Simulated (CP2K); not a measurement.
## Core excitations of chloroacetaldehyde

Aim: the absorption lines of gas-phase chloroacetaldehyde (Cl L₂,₃ and C K edges), atom by atom, and how they depend on functional, basis and the core-level correction.

Method: linear-response TDDFT with core-valence separation, all-electron GAPW, in CP2K 2026.2.

### Step 1. Set-up

Bond lengths: O1–C2 1.229 Å, C2–C3 1.500 Å, C3–Cl4 1.772 Å, C2–H5 1.104 Å, C3–H6 1.092 Å, C3–H7 1.092 Å. Angles: O1–C2–C3 123.4°, O1–C2–H5 120.3°, C3–C2–H5 116.1°, C2–C3–Cl4 108.5°, C2–C3–H6 109.4°, C2–C3–H7 110.5°, Cl4–C3–H6 108.8°, Cl4–C3–H7 109.0°, H6–C3–H7 110.5°.

### Step 2. Geometry

The start structure is a rough guess, built from the bonding pattern.

The input, run.inp:

```
&GLOBAL
  PROJECT mol
  RUN_TYPE GEO_OPT
  PRINT_LEVEL LOW
  PREFERRED_DIAG_LIBRARY SCALAPACK
&END GLOBAL
&MOTION
  &GEO_OPT
    OPTIMIZER BFGS
    MAX_ITER 60
    MAX_FORCE 6.0E-4
    MAX_DR 6.0E-3
    RMS_DR 3.0E-3
  &END GEO_OPT
&END MOTION
&FORCE_EVAL
  &DFT
    BASIS_SET_FILE_NAME BASIS_MOLOPT_UZH
    POTENTIAL_FILE_NAME POTENTIAL_UZH
    CHARGE 0
    &MGRID
      CUTOFF 320
      REL_CUTOFF 40
    &END MGRID
    &SCF
      EPS_SCF 1.0E-6
      MAX_SCF 60
    &END SCF
    &XC
      &XC_FUNCTIONAL PBE
      &END XC_FUNCTIONAL
    &END XC
  &END DFT
  &SUBSYS
    &CELL
      ABC 10 10 10
      PERIODIC XYZ
    &END CELL
    &TOPOLOGY
      &CENTER_COORDINATES
      &END CENTER_COORDINATES
    &END TOPOLOGY
    &COORD
      O     1.551400   -0.112700   -1.092400
      C     0.879700   -0.008100   -0.068700
      C    -0.617500   -0.099100   -0.051700
      Cl   -1.247300    1.176200    1.005100
      H     1.372800    0.073100    0.915400
      H    -0.918300   -1.069500    0.349500
      H    -1.020800    0.040200   -1.057300
    &END COORD
    &KIND O
      BASIS_SET TZV2P-MOLOPT-PBE-GTH-q6
      POTENTIAL GTH-PBE-q6
    &END KIND
    &KIND C
      BASIS_SET TZV2P-MOLOPT-PBE-GTH-q4
      POTENTIAL GTH-PBE-q4
    &END KIND
    &KIND Cl
      BASIS_SET TZV2P-MOLOPT-PBE-GTH-q7
      POTENTIAL GTH-PBE-q7
    &END KIND
    &KIND H
      BASIS_SET TZV2P-MOLOPT-PBE-GTH-q1
      POTENTIAL GTH-PBE-q1
    &END KIND
  &END SUBSYS
&END FORCE_EVAL
```

On the command line:

```console
> OMP_NUM_THREADS=2 cp2k.psmp -i run.inp -o run.out
```

Numbers of over 12 decimals in the logs are rounded to 6 here.

The program printed:

```text
 [... set-up and first SCF ...]
    15 DIIS/Diag.  0.11E-05    0.4     0.00000078       -44.1450320857 -4.35E-12
  *** SCF run converged in    15 steps ***
  Electronic density on regular grids:        -23.9999999959        0.0000000041
  Core density on regular grids:               23.9999999984       -0.0000000016
  Total charge density on r-space grids:        0.0000000026
  Total charge density g-space grids:           0.0000000026
  Overlap energy of the core charge distribution:               1.1237e-06
[...]
Total charge density on r-space grids:        0.0000001203
  Total charge density g-space grids:           0.0000001203
  Overlap energy of the core charge distribution:               1.08149e-06
  Self energy of the core charge distribution:               -106.125687
  Core Hamiltonian energy:                                     29.262408
  Hartree energy:                                              43.614210
  Exchange-correlation energy:                                -10.897319
  Total energy:                                               -44.146387
 ENERGY| Total FORCE_EVAL ( QS ) energy [hartree]            -44.146387
```

It took 66 s on 2 threads of Arm Neoverse V1, shared host; peak memory 0.59 GiB.

The optimisation converged. Bond lengths (Å): O1–C2 1.217, C2–C3 1.518, C3–Cl4 1.797, C–H 1.095 to 1.116.

### Step 3. Cl L₂,₃ edge, PBEh(45%), aug-pc-1

One atom of each bonding pattern is excited: Cl4 (bonded to C).

The input, run.inp:

```
&GLOBAL
  PROJECT mol
  RUN_TYPE ENERGY
  PRINT_LEVEL LOW
  PREFERRED_DIAG_LIBRARY SCALAPACK
&END GLOBAL
&FORCE_EVAL
  &DFT
    BASIS_SET_FILE_NAME EMSL_BASIS_SETS
    POTENTIAL_FILE_NAME POTENTIAL
    AUTO_BASIS RI_XAS MEDIUM
    CHARGE 0
    &MGRID
      CUTOFF 300
      REL_CUTOFF 50
      NGRIDS 5
    &END MGRID
    &QS
      METHOD GAPW
    &END QS
    &POISSON
      PERIODIC NONE
      PSOLVER WAVELET
    &END POISSON
    &SCF
      SCF_GUESS ATOMIC
      EPS_SCF 1.0E-07
      MAX_SCF 60
    &END SCF
    &RELATIVISTIC
      METHOD ZORA
      ZORA_TYPE MP
      TRANSFORMATION ATOM
    &END RELATIVISTIC
    &XC
      &XC_FUNCTIONAL
        &HYB_GGA_XC_PBEH
          _BETA 0.45
        &END HYB_GGA_XC_PBEH
      &END XC_FUNCTIONAL
      &HF
        FRACTION 0.45
        &MEMORY
          MAX_MEMORY 4800
        &END MEMORY
      &END HF
    &END XC
    &XAS_TDP
      &DONOR_STATES
        DEFINE_EXCITED BY_INDEX
        ATOM_LIST 4
        STATE_TYPES 2p
        N_SEARCH 8
        LOCALIZE
      &END DONOR_STATES
      TAMM_DANCOFF T
      N_EXCITED 16
      EXCITATIONS RCS_SINGLET
      EXCITATIONS RCS_TRIPLET
      SOC
      GRID Cl 150 200
      &KERNEL
        RI_REGION 3
        &XC_FUNCTIONAL
          &HYB_GGA_XC_PBEH
            _BETA 0.45
          &END HYB_GGA_XC_PBEH
        &END XC_FUNCTIONAL
        &EXACT_EXCHANGE
          FRACTION 0.45
        &END EXACT_EXCHANGE
      &END KERNEL
    &END XAS_TDP
    &LOCALIZE
    &END LOCALIZE
  &END DFT
  &SUBSYS
    &CELL
      ABC 11 11 11
      PERIODIC NONE
    &END CELL
    &TOPOLOGY
      &CENTER_COORDINATES
      &END CENTER_COORDINATES
    &END TOPOLOGY
    &COORD
      O     1.561110   -0.132775   -1.088474
      C     0.902497   -0.029921   -0.069914
      C    -0.613821   -0.098414   -0.062207
      Cl   -1.273501    1.167759    1.028738
      H     1.378409    0.116292    0.928642
      H    -0.939103   -1.071662    0.332975
      H    -1.015591    0.048722   -1.069760
    &END COORD
    &KIND O
      BASIS_SET aug-pc-1
      POTENTIAL ALL
    &END KIND
    &KIND C
      BASIS_SET aug-pc-1
      POTENTIAL ALL
    &END KIND
    &KIND Cl
      BASIS_SET aug-pc-1
      POTENTIAL ALL
    &END KIND
    &KIND H
      BASIS_SET aug-pc-1
      POTENTIAL ALL
    &END KIND
  &END SUBSYS
&END FORCE_EVAL
```

The program printed:

```text
[banner, memory and clock lines left out]
 [... set-up lines ...]
 [... banner ...]
 TOTAL NUMBERS AND MAXIMUM NUMBERS
  Total number of            - Atomic kinds:                                   4
                             - Atoms:                                          7
                             - Shell sets:                                    47
                             - Shells:                                        53
                             - Primitive Cartesian functions:                 89
                             - Cartesian basis functions:                    131
                             - Spherical basis functions:                    123
  Maximum angular momentum of the orbital basis functions:                     2
 SCF PARAMETERS         Density guess:                                    ATOMIC
                        max_scf:                                              60
                        max_scf_history:                                       0
                        max_diis:                                              4
                        eps_scf:                                        1.00E-07
                        eps_scf_history:                                0.00E+00
                        eps_diis:                                       1.00E-01
                        eps_eigval:                                     1.00E-05
                        level_shift [a.u.]:                             0.000000
                        Mixing method:                           DIRECT_P_MIXING
                        No outer SCF
 Extrapolation method: initial_guess
 Number of electrons:                                                         40
 Number of occupied orbitals:                                                 20
 Number of molecular orbitals:                                                20
 Number of orbital functions:                                                123
 Number of independent orbital functions:                                    123
 SCF WAVEFUNCTION OPTIMIZATION
  Step     Update method      Time    Convergence         Total energy    Change
     1 P_Mix/Diag. 0.40E+00    7.0     0.42971355      -615.9447366801 -6.16E+02
     2 P_Mix/Diag. 0.40E+00    1.3     0.28301222      -615.5501940129  3.95E-01
     3 P_Mix/Diag. 0.40E+00    1.3     0.16974698      -615.3865387349  1.64E-01
     4 P_Mix/Diag. 0.40E+00    1.3     0.10285357      -615.3152753003  7.13E-02
     5 P_Mix/Diag. 0.40E+00    1.3     0.06165591      -615.2825138061  3.28E-02
     6 DIIS/Diag.  0.43E-02    1.3     0.03767061      -615.2665791679  1.59E-02
     7 DIIS/Diag.  0.18E-02    1.3     0.00114441      -615.2482840300  1.83E-02
     8 DIIS/Diag.  0.83E-03    1.3     0.00066406      -615.2482876039 -3.57E-06
     9 DIIS/Diag.  0.11E-02    1.3     0.00043954      -615.2482881746 -5.71E-07
    10 DIIS/Diag.  0.22E-03    1.4     0.00010201      -615.2482884635 -2.89E-07
    11 DIIS/Diag.  0.34E-04    1.3     0.00002021      -615.2482884989 -3.54E-08
    12 DIIS/Diag.  0.16E-04    1.4     0.00000814      -615.2482885006 -1.67E-09
    13 DIIS/Diag.  0.51E-05    1.3     0.00000309      -615.2482885008 -1.88E-10
    14 DIIS/Diag.  0.10E-05    1.3     0.00000076      -615.2482885008 -3.33E-11
    15 DIIS/Diag.  0.67E-06    1.3     0.00000041      -615.2482885008 -2.50E-12
    16 DIIS/Diag.  0.46E-06    1.3     0.00000019      -615.2482885008 -1.14E-13
    17 DIIS/Diag.  0.16E-06    1.3     0.00000009      -615.2482885008 -1.14E-13
  *** SCF run converged in    17 steps ***
  Electronic density on regular grids:        -27.4424235222       12.5575764778
  Core density on regular grids:               40.0000000000       -0.0000000000
  Hard and soft densities (Lebedev):         -184.6805809429     -172.1230048842
  Total Rho_soft + Rho1_hard - Rho1_soft      -39.9999995809
  Total charge density (r-space):               0.0000004191
  Total Rho_soft + Rho0_soft (g-space):        -0.0000002755
  Overlap energy of the core charge distribution:               3.57118e-06
  Self energy of the core charge distribution:               -334.209462
  Core Hamiltonian energy:                                   -287.533436
  Hartree energy:                                              99.221452
  Exchange-correlation energy:                                 -8.241348
  Hartree-Fock Exchange energy:                               -21.212002
  GAPW| Exc from hard and soft atomic rho1:                   -19.015309
  GAPW| local Eh = 1 center integrals:                        -44.258187
  Total energy:                                              -615.248289
  !===========================================================================!
  !                              XAS TDP                                      !
  !    Starting TDDFPT driven X-rays absorption spectroscopy calculations     !
  !===========================================================================!
  # Create and initialize the XAS_TDP environment
 LOCALIZE| The spread relative to a set of orbitals is computed
 LOCALIZE| Orbitals to be localized: Those with index between          1 and        8
 LOCALIZE| Spread defined by the Berry phase operator
 LOCALIZE| Optimal unitary transformation generated by Jacobi algorithm
  XAS_TDP| Reference calculation: Restricted Closed-Shell Kohn-Sham
  XAS_TDP| Tamm-Dancoff Approximation (TDA): On
  XAS_TDP| Transition Dipole Representation: VELOCITY
  XAS_TDP| EPS_PGF_XAS: 1.0E-05 (= EPS_PGF_ORB)
  XAS_TDP| EPS_FILTER: 1.0E-10
  XAS_TDP| Radial Grid(s) Info: Kind,  na,  nr
                                  Cl, 150, 200
  XAS_TDP| RI Region's Radius:  3.00 Ang
  XAS_TDP| XC Kernel Functional(s) used for the kernel:
 [... set-up lines ...]
  XAS_TDP| Exact Exchange Kernel: Yes
  EXACT_EXCHANGE| Scale: 0.450
  EXACT_EXCHANGE| Potential : Coulomb
  EXACT_EXCHANGE| EPS_SCREENING: 1.0E-08
  XAS_TDP| Overlap matrix occupation:  1.00
  # Localizing core orbitals for better identification
    Spread Functional     sum_in -w_i ln(|z_in|^2)    sum_in w_i(1-|z_in|^2)
                          sum_in w_i(1-|z_in|^2)/n
    Initial Spread (Berry) :                 1.1122705891        1.1089869445
                                             0.1386233681
    Localization by iterative Jacobi rotation
    Localization  for spin   1 converged in   4735 iterations
    Spread Functional     sum_in -w_i ln(|z_in|^2)    sum_in w_i(1-|z_in|^2)
                          sum_in w_i(1-|z_in|^2)/n
    Total Spread (Berry) :                   0.9344556978        0.9323860570
                                             0.1165482571
  # Diagonalize localized MOs wrt the KS matrix in the subspace of each excited
    atom for better donor state identification.
  # Assign the relevant subset of the    8  lowest energy MOs to excited atoms
                    Associated    Associated        Distance to   MO spread (Ang^2)
  Spin  MO index    atom index     atom kind    MO center (Ang)   -w_i ln(|z_ij|^2)
     1         1             4            Cl          1.433E-06           3.130E-03
     1         5             4            Cl          1.559E-03           6.535E-02
     1         6             4            Cl          1.469E-03           5.753E-02
     1         7             4            Cl          2.873E-05           5.746E-02
     1         8             4            Cl          2.038E-05           5.745E-02
  # Integrating the xc kernel on the atomic grids ...
      Excited atom, natoms in RI_REGION:
                 4                    6
  # Computing the RI 3-center Coulomb integrals ...
  # Computing the RI 3-center Exchange integrals for batch    1(/   1) of 1 atoms of kind: Cl
  # Start of calculations for donor state of type 2p for atom   4 of kind Cl
    The following localized MO(s) have been associated with the donor state(s)
    based on the overlap with the components of a minimal STO basis:
                                             Spin   MO index     overlap(sum)
                                                1          6          1.67655
                                                1          7          1.50700
                                                1          8          1.45403
    The next best overlap for spin 1 is 0.01017 for MO with index    5
    Mulliken population analysis retricted to the associated MO(s) yields:
                                                  Spin  MO index     charge
                                                     1         6      1.001
                                                     1         7      1.000
                                                     1         8      1.000
    Calculations done:
    First singlet XAS excitation energy (eV):                199.144112
    First triplet XAS excitation energy (eV):                198.916727
    First SOC XAS excitation energy (eV):                    198.392804
  !===========================================================================!
  !     End of TDDFPT driven X-rays absorption spectroscopy calculations      !
  !===========================================================================!
 ENERGY| Total FORCE_EVAL ( QS ) energy [hartree]           -615.248289
```

Elapsed: 36 s, on 2 threads; peak memory 1.2 GiB.

123 basis functions. The leading line of an atom is its first one with 35 % of the strongest within 2.5 eV of its lowest line over the strength cut. The first lines with a strength over 0.0003, states within 0.01 eV together:

| atom | energy (eV) | states | strength, one atom |
| --- | --- | --- | --- |
| Cl4 (bonded to C) | 198.54 | 2 | 0.0059 |
|  | 200.06 | 2 | 0.0038 |
|  | 201.05 | 1 | 0.0005 |
|  | 201.63 | 2 | 0.0011 |
|  | 201.76 | 2 | 0.0008 |
|  | 201.79 | 1 | 0.0011 |
|  | 202.52 | 4 | 0.0005 |

Broadened with Gaussians of full width 0.5 eV, alike atoms added (oscillator strength per eV; rows of zeros left out):

| E (eV) | sum |
| --- | --- |
| 198.25 | 0.004 |
| 198.50 | 0.011 |
| 198.75 | 0.007 |
| 199.00 | 0.001 |
| 199.75 | 0.003 |
| 200.00 | 0.007 |
| 200.25 | 0.005 |
| 200.50 | 0.001 |
| 200.75 | 0.001 |
| 201.00 | 0.002 |
| 201.25 | 0.001 |
| 201.50 | 0.003 |
| 201.75 | 0.005 |
| 202.00 | 0.003 |
| 202.25 | 0.001 |
| 202.50 | 0.002 |
| 202.75 | 0.002 |
| 203.00 | 0.002 |
| 203.25 | 0.005 |
| 203.50 | 0.005 |
| 203.75 | 0.003 |
| 204.00 | 0.003 |
| 204.25 | 0.002 |
| 204.50 | 0.003 |
| 204.75 | 0.005 |
| 205.00 | 0.007 |
| 205.25 | 0.006 |
| 205.50 | 0.003 |
| 205.75 | 0.001 |
| 206.00 | 0.001 |
| 206.25 | 0.002 |
| 206.50 | 0.003 |

### Step 4. GW2X correction, Cl L₂,₃ edge

Changed: GW2X switched on. The orbitals of the earlier run with this functional and basis are copied in, so most of the SCF is skipped.

run.inp: that of step 3 with these lines changed.

```diff
@@ -25,3 +25,3 @@
     &SCF
-      SCF_GUESS ATOMIC
+      SCF_GUESS RESTART
       EPS_SCF 1.0E-07
@@ -72,2 +72,4 @@
       &END KERNEL
+      &GW2X
+      &END GW2X
     &END XAS_TDP
```

The program printed:

```text
 [... SCF ...]
 Total energy:                                              -615.248289
 [...]
  # Start of calculations for donor state of type 2p for atom   4 of kind Cl
    The following localized MO(s) have been associated with the donor state(s)
    based on the overlap with the components of a minimal STO basis:
                                             Spin   MO index     overlap(sum)
                                                1          6          1.67655
                                                1          7          1.50700
                                                1          8          1.45403
    The next best overlap for spin 1 is 0.01017 for MO with index    5
    Mulliken population analysis retricted to the associated MO(s) yields:
                                                  Spin  MO index     charge
                                                     1         6      1.001
                                                     1         7      1.000
                                                     1         8      1.000
    - GW2X correction for donor MO with spin  1 and MO index    6:
                             iteration                convergence (eV)
                                     1                        9.888103
                                     2                        0.982965
                                     3                        0.004763
      Final GW2X shift for this donor MO (eV):   3.699389
    - GW2X correction for donor MO with spin  1 and MO index    7:
                             iteration                convergence (eV)
                                     1                        9.933215
[...]
Final GW2X shift for this donor MO (eV):   3.794158
    - GW2X correction for donor MO with spin  1 and MO index    8:
                             iteration                convergence (eV)
[...]
2                        0.995150
                                     3                        0.004882
      Final GW2X shift for this donor MO (eV):   3.796350
    Calculations done:
    First singlet XAS excitation energy (eV):                202.940459
    First triplet XAS excitation energy (eV):                202.626104
    First SOC XAS excitation energy (eV):                    202.129983
    Ionization potentials for XPS (GW2X + SOC):              208.853141
                                                             207.431567
                                                             207.284566
  !===========================================================================!
  !     End of TDDFPT driven X-rays absorption spectroscopy calculations      !
  !===========================================================================!
 ENERGY| Total FORCE_EVAL ( QS ) energy [hartree]           -613.917412
```

Wall time 16 s (2 threads); peak memory 1.2 GiB; 25 s of CPU time.

The closing ENERGY line (-613.917 Ha) differs from the SCF total energy (-615.248 Ha); it is printed after the GW2X step and isn't used here.

The lowest line over the strength cut lies at 202.32 eV, against 198.54 eV (PBEh(45%), aug-pc-1).

Core ionisation energies at this level: Cl4 207.28/207.43/208.85 eV; the 2p½ level lies 1.50 eV above the 2p3/2 pair.

(Part 1 of 3 ends here.)

[Banner, clock and machine lines of the logs are left out without a mark of their own.]

[Logs are printed without paths, hosts, clocks, repeated set-up lines and the standing remarks that a program may print on its own settings, such as how far it seeks lower states.]

[Hosts, paths, dates, database ids (printed as entryN), source tags and the programs' standing remarks are cut or masked in the printed files.]
